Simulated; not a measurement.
# What CuCl (model cell, started as CsCl type) distorts into, part 3 of 3

Which phase does CuCl (model cell, started as CsCl type) fall into along its unstable mode, and how much energy does it gain?

DFT PBEsol, scalar-relativistic, plane waves, PAW; PAW set soft_1.

So far. Step 4 (The mode frozen in, largest atomic shift 0.6 Å): The run ends at a pressure of 2.67 GPa, with forces up to 0.33 eV/Å. Step 5 (Energy along the mode, all amplitudes (two of the runs …): The lowest of the steps tried is the last one, at 0.6 Å, 209 meV/atom below the parent; the bottom of the well need not coincide with a step.

The structure was built from a prototype and need not be the compound's stable phase.

### 7. The new phase in its own primitive cell

The relaxed structure is symmetrised, reduced to its primitive cell and relaxed tightly, as its phonons need.

input.yaml

```yaml
crystal:
  lattice:
    - [3.6851657542, 0.0, 0.0]
    - [0.0, 3.6851657542, 0.0]
    - [0.0, 0.0, 5.733305192]
  atoms:
    - { symbol: Cu, position: [0.0, 0.0, 0.0] }
    - { symbol: Cu, position: [0.5, 0.5, 0.0] }
    - { symbol: Cl, position: [0.0, 0.5, 0.2569282533] }
    - { symbol: Cl, position: [0.5, 0.0, 0.7430717467] }
kpoints:
  mp_grid: { grid: [6, 6, 4] }
hamiltonian:
  xc: pbesol
  pseudopotentials: { kind: paw, paw: { folder: soft_1 }, xc_functional: pbe }
scf:
  occupations: { method: fixed }
output:
  forces: true
  stress: true
  eigenvalues: true
relax:
  adjacent_minimum: "off"
  f_tol: 0.001
  max_steps: 60
  cell: { stress_tol: 0.01 }
```

On the command line:

```console
$ dft run input.yaml --threads 4 --pin off --max-ram 10240MiB --backend cpu --events-out ev --progress --plain --runs-dir out
```

Numbers of over 12 decimals in the logs are rounded to 6 here.

The log of the run:

```text
[...]
Crystal: 4 atoms, lattice volume = 77.861 Å³
Basis set: ecut = 420 eV, 1531 PW (Γ), exchange–correlation on 50×50×80 points (8 copies of the dense FFT grid, shifted against one another)
Bands: 32, of which v1, the nominal top of the filled ones, is band 26 counted from 1 (25 counted from 0)
Symmetry: 16 space group operations
[...]
k-points: 30 of 144
[...]
--- Relaxed structure (3 steps of the walk, 3 accepted, 1 SCFs on fresh bases) ---
[...]
cell:  # Å, volume = 77.6932 Å³
    - [3.685234, 0, 0.0]
    - [0, 3.685234, 0.0]
    - [0.0, 0.0, 5.720747]
  atoms:
    - { symbol: Cu, position: [0, 0, 0] }
    - { symbol: Cu, position: [0.5, 0.5, 0] }
    - { symbol: Cl, position: [0, 0.5, 0.257439] }
    - { symbol: Cl, position: [0.5, 0, 0.742561] }
[key lines of the parts left out:]
SCF converged after 7 iterations
Free energy (F): -15300.514447 eV
Fermi energy:    6.665631 eV
P = ⅓ Tr σ = 0.0062 GPa (0.062 kbar)
```

Wall time 5.5 s (4 threads of Arm Neoverse V1, shared host); peak memory 0.41 GiB; 20 s of CPU time.

Relaxation path:

```csv
step,energy less that of the first step (eV),largest force component (eV/Å),pressure (GPa),volume (Å³)
1,0.0000,0.0007,-0.01,77.86
2,0.0000,0.0006,-0.01,77.84
3,-0.0001,0.0001,0.01,77.69
4*,0.0000,0.0000,0.01,77.69
```

Relaxation steps marked * repeat the geometry before them on a plane-wave basis chosen anew for their cell, so energy and pressure can jump there.

Forces are held to the 16 operations that the run works with; a distortion that breaks them can't arise in this run.

```csv
"conventional cell, symmetrised",before,after,change
a (Å),3.685,3.685,+0.0 %
b (Å),3.685,3.685,+0.0 %
c (Å),5.733,5.721,-0.2 %
volume (Å³/atom),19.47,19.42,-0.2 %
```

Numbers from this step:

```yaml
pressure: 0.006233 GPa
gap_on_the_k_mesh: 1.054 eV
volume_per_atom: 19.42 Å³
direct_gap_on_mesh: 1.054 eV
```

The largest force component left is 0.047 meV/Å and the pressure is 0.006 GPa, within the tolerances set. The cell now holds 19.42 Å³/atom.

### 8. Modes of the new phase, k-mesh 6×6×4, occupations fixed

A relaxed structure may still be a saddle point, so its zone-centre modes are computed. The response to a homogeneous field gives the Born charges and the dielectric tensor, and its change with displacement the Raman tensors.

input.yaml, the sections that differ from step 7:

```yaml
crystal:
  lattice:
    - [3.6852342647, 0.0, 0.0]
    - [0.0, 3.6852342647, 0.0]
    - [0.0, 0.0, 5.7207471763]
  atoms:
    - { symbol: Cu, position: [0.0, 0.0, 0.0] }
    - { symbol: Cu, position: [0.5, 0.5, 0.0] }
    - { symbol: Cl, position: [0.0, 0.5, 0.2574386511] }
    - { symbol: Cl, position: [0.5, 0.0, 0.7425613489] }
output:
  eigenvalues: true
phonons:
  method: dfpt
  dielectric: true
  rigid_motions: translations
  raman: true
# kpoints, hamiltonian, scf: as in step 7
# relax: removed
```

The log of the run:

```text
[...]
Crystal: 4 atoms, lattice volume = 77.693 Å³
Basis set: ecut = 420 eV, 1531 PW (Γ), exchange–correlation on 60×60×80 points (8 copies of the dense FFT grid, shifted against one another)
Bands: 32, of which v1, the nominal top of the filled ones, is band 26 counted from 1 (25 counted from 0)
Symmetry: 16 space group operations
k-points: 56 of 144 (irreducible under 2 space group operations, time reversal used)
[...]
SCF iter   1: F=—  HF=-15303.636512 eV  |F-HF|=—  |Δ(HF+E_count)|=         —  Δρ=1.02e-1  dr2=1.34e1  ethr=3.10e-3  ⟨swp⟩=4.8  Hψ=6756  notcnv=0  defer=209
[...]
SCF iter  13: F=-15300.514447 eV  HF=-15300.514447 eV  |F-HF|=2.73e-11  |Δ(HF+E_count)|=  2.24e-10  Δρ=1.14e-7  dr2=1.32e-11  ethr=1.00e-12  ⟨swp⟩=6.1  Hψ=8275  notcnv=0
SCF 1 converged in 13 iterations: F = -15300.514447 eV  dr2 = 1.32e-11
[...]
DFPT response loops at Γ: preconditioner auto → none (the input reference at scf.mixing.eps_inf says where Resta's filter doesn't serve); β = 0.50; Broyden in place of MSR1
── the response to a field inside a basis, on 10×10×8 k-points: an SCF that follows is theirs, and a resumed run solves both again ──
Bands: 27, of which v1, the nominal top of the filled ones, is band 26 counted from 1 (25 counted from 0)
k-points: 60
[...]
Eigensolver: Dense (60 Hₖ)
SCF iter   1: F=—  HF=-15300.508726 eV  |F-HF|=—  |Δ(HF+E_count)|=         —  Δρ=3.56e-4  dr2=2.95e-5  ethr=1.00e-1
[...]
SCF iter   8: F=-15300.508723 eV  HF=-15300.508723 eV  |F-HF|=1.82e-11  |Δ(HF+E_count)|=  1.78e-10  Δρ=1.74e-7  dr2=3.34e-11  ethr=1.00e-12
SCF 1 converged in 8 iterations: F = -15300.508723 eV  dr2 = 3.34e-11
[...]
WARN: field response: ε∞ stands inside a basis, on 10×10×8 points; the force constants stand on the 6×6×4 k-mesh, whose period is 12.93 times the interband length at k = (0.0000, 0.0000, 0.0000), direct gap 1.054 eV, under 14: take them and everything formed from them as unconverged, and compare with a denser kpoints.mp_grid
SCF converged after 13 iterations
Free energy (F): -15300.514447 eV
[...]
Internal energy: -15300.514447 eV  (E = F + TS)
E sigma→0 (E₀):  -15300.514447 eV
Fermi energy:    6.665632 eV
[...]
--- Band table (eV; the first three rows and the last of 56) ---
  k-point 0: bands = [... 22 lower, 5.8933, 6.3498, 6.6656, 6.6656, 7.7198, 10.9099, 12.2075, 13.2200, ... 2 higher]
  k-point 1: bands = [... 22 lower, 5.9104, 6.3498, 6.5981, 6.5981, 8.3063, 10.8721, 12.3427, 13.4126, ... 2 higher]
  k-point 2: bands = [... 22 lower, 5.9315, 6.3498, 6.5271, 6.5271, 8.9818, 10.7040, 12.6001, 13.1043, ... 2 higher]
  k-point 55: bands = [... 22 lower, 5.6436, 5.6436, 6.3787, 6.3787, 11.3951, 11.3951, 12.2441, 12.2441, ... 2 higher]
--- Phonons (Γ-DFPT): 4 representative perturbations + reference, on 56 of 144 k-points (Σ response iterations 14) ---
  k mesh reduced under 2 symmetry operations, with k and −k counted as one. Each operation leaves every solved perturbation unchanged. A smaller set is not considered because the run solves the response to a homogeneous field
  ASR residual: 4.986e-5 → 0.000e0 eV/Å²; symmetrization residual: 3.022e-6 eV/Å²
  ASR residual per site (eV/Å²): 5.62e-6 5.62e-6 4.99e-5 4.99e-5
  Γ frequencies (cm⁻¹): 0.00 0.00 0.00 31.57 31.57 68.60 88.97 88.97 190.63 190.63 198.83 241.38
  ε∞ (high-frequency dielectric tensor):
        4.651529     0.000000     0.000000
        0.000000     4.651529     0.000000
        0.000000     0.000000     3.585998
  ε⁰ (static dielectric tensor: ions relaxed, cell fixed):
       65.269955    -0.000000    -0.000000
       -0.000000    65.269955     0.000000
       -0.000000     0.000000     4.220330
  ε⁰ − ε∞ (ionic part):
       60.618426    -0.000000    -0.000000
       -0.000000    60.618426     0.000000
       -0.000000     0.000000     0.634332
  softest optical mode at Γ: 31.57 cm⁻¹; the repairs (sum rule, projections) moved no ω² at Γ by more than (0.81 cm⁻¹)²
  Born effective charges Z* (e; rows j = field, columns β = displacement):
    site 0:
         1.04186    0.00000   -0.00000
         0.00000    1.04186    0.00000
         0.00000    0.00000    0.67120
    site 1:
         1.04186    0.00000   -0.00000
         0.00000    1.04186   -0.00000
         0.00000    0.00000    0.67120
    site 2:
        -1.04186   -0.00000    0.00000
        -0.00000   -1.04186    0.00000
        -0.00000    0.00000   -0.67120
    site 3:
        -1.04186   -0.00000   -0.00000
        -0.00000   -1.04186    0.00000
         0.00000    0.00000   -0.67120
  Z* charge neutrality: 1.096e-3 e pre-enforcement
  solved inside a basis spanned on kpoints, on 10×10×8 k-points transformed towards the longest dipole: ε∞ is read to err by 1.2e-2, Z* by 2.0e-2 e (field_mesh: kpoints solves on kpoints); Z* is corrected for what the basis lacks
  Raman tensors (in the event stream and the table raman_tensors.tsv): an entry may err by 7.4e-1 Å², one of the second-order susceptibility by 1.5e-19 pm/V (basis, points and sum rule); their sum over the sites missed zero by 1.041e-16 Å² ahead of its enforcement
  optical modes at Γ without the LO–TO term, one row a degenerate level:
      ω (cm⁻¹)  modes    IR ((D/Å)²/amu)  static Raman (Å⁴/amu)  depolarisation
         31.57      2             4.4020                 0.0000               —
         68.60      1             0.0000                 6.3169           0.750
         88.97      2             0.0000                13.5203           0.750
        190.63      2             0.0000                10.4594           0.750
        198.83      1             0.9135                 0.0000               —
        241.38      1             0.0000               149.2261           0.042
  optical modes at Γ + LO–TO along q̂ = [1.0000, 0.0000, 0.0000]:
      ω (cm⁻¹)  modes    IR ((D/Å)²/amu)  static Raman (Å⁴/amu)  depolarisation
         31.57      1             2.2010                 0.0000               —
         68.60      1             0.0000                 6.3169           0.750
         88.97      2             0.0000                13.5203           0.750
        118.27      1             2.2010                 0.0000               —
        190.63      2             0.0000                10.4594           0.750
        198.83      1             0.9135                 0.0000               —
        241.38      1             0.0000               149.2261           0.042
  optical modes at Γ + LO–TO along q̂ = [0.0000, 1.0000, 0.0000]:
      ω (cm⁻¹)  modes    IR ((D/Å)²/amu)  static Raman (Å⁴/amu)  depolarisation
         31.57      1             2.2010                 0.0000               —
         68.60      1             0.0000                 6.3169           0.750
         88.97      2             0.0000                13.5203           0.750
        118.27      1             2.2010                 0.0000               —
        190.63      2             0.0000                10.4594           0.750
        198.83      1             0.9135                 0.0000               —
        241.38      1             0.0000               149.2261           0.042
  optical modes at Γ + LO–TO along q̂ = [0.0000, 0.0000, 1.0000]:
      ω (cm⁻¹)  modes    IR ((D/Å)²/amu)  static Raman (Å⁴/amu)  depolarisation
         31.57      2             4.4020                 0.0000               —
         68.60      1             0.0000                 6.3169           0.750
         88.97      2             0.0000                13.5203           0.750
        190.63      2             0.0000                10.4594           0.750
        215.70      1             0.9135                 0.0000               —
        241.38      1             0.0000               149.2261           0.042
```

It took 4.9 min on 4 threads; peak memory 1.6 GiB; 19 min of CPU time.

This step gave:

- sum-rule residual before enforcement: 4.99e-5 eV/Å²
- miss of the charge sum rule: 0.001096 e
- estimated error of the dielectric tensor: 0.01189
- estimated error of the Born charges: 0.01984 e
- point group: 4/mmm
- highest optical mode at the zone centre (no LO-TO term): 241.4 cm⁻¹
- lowest optical zone-centre mode: 31.57 cm⁻¹
- mean high-frequency dielectric constant: 4.296
- largest Born charge (third of the trace): 0.9183 e
- mean static dielectric constant: 44.92
- top of the zone-centre spectrum with the field: 241.4 cm⁻¹

Patterns of degenerate modes are one choice out of their space. The modes at Γ (shares of kinetic energy by element, %):

```csv
mode,frequency (cm⁻¹),symmetry,Cu %,Cl %
1,0.0,acoustic,64,36
2,0.0,acoustic,64,36
3,0.0,acoustic,64,36
4,31.6,Eu,36,64
5,31.6,Eu,36,64
6,68.6,B1g,100,0
7,89.0,Eg,64,36
8,89.0,Eg,64,36
9,190.6,Eg,36,64
10,190.6,Eg,36,64
11,198.8,A2u,36,64
12,241.4,A1g,0,100
```

Displacements in mode 4 (31.6 cm⁻¹), the largest set to 1:
```
Cu1 -0.29 -0.56  0.00
Cu2 -0.29 -0.56  0.00
Cl3  0.52  1.00  0.00
Cl4  0.52  1.00  0.00
```

Displacements in mode 11 (198.8 cm⁻¹), the largest set to 1:
```
Cu1  0.00  0.00 -0.56
Cu2  0.00  0.00 -0.56
Cl3  0.00  0.00  1.00
Cl4  0.00  0.00  1.00
```

Optical modes at the zone centre, without and with the macroscopic field of the longitudinal modes; each column is sorted by frequency, so a row need not hold one and the same mode. Modes with and without the field, by row:

```csv
rank among optical modes,no field (cm⁻¹),"q along (1, 0, 0) (cm⁻¹)","q along (0, 0, 1) (cm⁻¹)"
1,31.6,31.6,31.6
2,31.6,68.6,31.6
3,68.6,89,68.6
4,89,89,89
5,89,118.3,89
6,190.6,190.6,190.6
7,190.6,190.6,190.6
8,198.8,198.8,215.7
9,241.4,241.4,241.4
```

Born charge (rows field, columns displacement) (e), principal values of the symmetric part by kind of site:

```csv
atom,atoms with these values,low,middle,high,mean
Cu1,2,0.67,1.04,1.04,0.92
Cl3,2,-1.04,-1.04,-0.67,-0.92
```

In full for Cu1:

```
1.04 0.00 0.00
0.00 1.04 0.00
0.00 0.00 0.67
```

High-frequency dielectric tensor:

```
4.65 0.00 0.00
0.00 4.65 0.00
0.00 0.00 3.59
```

Static dielectric tensor (ions relaxed, fixed cell):

```
65.27  0.00  0.00
 0.00 65.27  0.00
 0.00  0.00  4.22
```

Transverse modes. Infrared lines, with heights relative to the strongest:

```csv
position (cm⁻¹),label,relative intensity
32,Eu,100
69,B1g,0.0
89,Eg,0.0
191,Eg,0.0
199,A2u,21
241,A1g,0.0
```

Activity x (w_L - w)^4 (n + 1)/w, 532 nm, 300 K; the tensors are static ones, while 532 nm light lies above the computed direct gap, where resonance would change the heights; modes without the macroscopic field alone. Lines of the Raman spectrum (strongest = 100):

```csv
position (cm⁻¹),label,relative intensity
32,Eu,0.0
69,B1g,38
89,Eg,50
191,Eg,10
199,A2u,0.0
241,A1g,100
```

Before it was imposed, the acoustic sum rule was missed by 5.0e-5 eV/Å² and the charge sum rule by 0.0011 e. Small misses are needed for a sound result but don't prove that mesh and cutoff are converged. The lowest optical mode is real, 31.6 cm⁻¹.

The log warns of the k mesh: “the force constants stand on the 6×6×4 k-mesh, whose period is 12.93 times the interband length at k = (0.0000, 0.0000, 0.0000), direct gap 1.054 eV, under 14: take them and everything formed from them as unconverged”.

### 9. Summary of results

```json
{
 "unstable mode of the parent": "q = (0, -0.5, -0.5), 209i cm⁻¹",
 "depth at the lowest point sampled": "209 meV/atom",
 "largest atomic shift at that point": "0.6 Å",
 "space group reached (within 0.01 Å)": "P4/nmm",
 "energy gained over the parent (first relaxation, on the mesh of the frozen mode)": "388 meV/atom",
 "volume per atom, phase reached": "19.4 Å³",
 "gap on the k-mesh, phase reached": "1.05 eV",
 "lowest optical zone-centre mode, phase reached": "31.6 cm⁻¹",
 "highest optical mode at the zone centre (no LO-TO term), phase reached": "241 cm⁻¹"
}
```

Along this mode the structure falls into P4/nmm, 388 meV/atom below the parent. At the parent's cell the well is 209.2 meV/atom deep on the steps tried, with its lowest point at a shift of 0.6 Å. That is the last step tried, so the steps alone don't bracket the bottom of the well. Relaxing atoms and cell changes the gain by +179.24 meV/atom against the lowest step (energies at zero smearing). The new phase has no imaginary mode at the zone centre of its cell; other wavevectors were not checked. Of the 2 patterns followed to their end from this parent, this one reaches the lowest energy. Each path keeps the symmetry of its pattern, so a lower phase may lie along a pattern not tried. With the field response the log warns that the k mesh is coarse for the force constants too, so the frequencies may not be converged. With no gap, or one that is small against the smearing, the frequencies hang on the k mesh and the smearing, most of all near Kohn anomalies. A semilocal functional can close a gap that the real compound would have, so the metallic treatment may be an artefact of the level. The PAW files were made for PBE and serve the other functionals too. A phonon run warned that its eigensolver left some bands unconverged in a pass. The starting cell was built on a prototype and not taken from a measurement, so the phase need not exist.

[Logs are printed without paths, hosts, clocks, repeated set-up lines and the standing remarks that a program may print on its own settings, such as how far it seeks lower states.]

[Hosts, paths, dates, database ids (printed as entryN), source tags and the programs' standing remarks are cut or masked in the printed files.]
